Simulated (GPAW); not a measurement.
Computed results, one entry a study.

```xyz
9
Lattice="4.080 0.000 0.000 0.000 2.885 0.000 0.000 0.000 25.540" Properties=species:S:1:pos:R:3 subject="Work function of a 9-layer slab of Au(110) at several levels" method="GPAW, PAW setups; slab in vacuum (and 2 further levels or steps)" program="GPAW 26.7.0" settings_of_one_run="mode pw, cutoff 400 eV, PBE, k mesh (8, 11), fermi-dirac smearing, smearing width 0.1 eV, nbands 160, dipole on, probe 4.8 Å" cost="9 runs, 4.2 h in all on 1 thread of Arm Neoverse V1, shared host (the runs of this entry)" notes="The in-plane lattice was kept as typed, which isn’t the functional’s own and leaves some strain; spin-orbit coupling and temperature are left out." work_function_upper_and_lower_face="4.973 and 4.948 eV" dipole_along_the_normal="-0.0022 e Å, near the numerical noise"
Au    0.000    0.000    7.000
Au    2.040    1.442    8.443
Au    0.000    0.000    9.885
Au    2.040    1.442   11.327
Au    0.000    0.000   12.889
Au    2.040    1.442   14.409
Au    0.000    0.000   15.924
Au    2.040    1.442   17.516
Au    0.000    0.000   18.911
```

[Logs are printed without paths, hosts, clocks, repeated set-up lines and the standing remarks that a program may print on its own settings, such as how far it seeks lower states.]

[Hosts, paths, dates, database ids (printed as entryN), source tags and the programs' standing remarks are cut or masked in the printed files.]
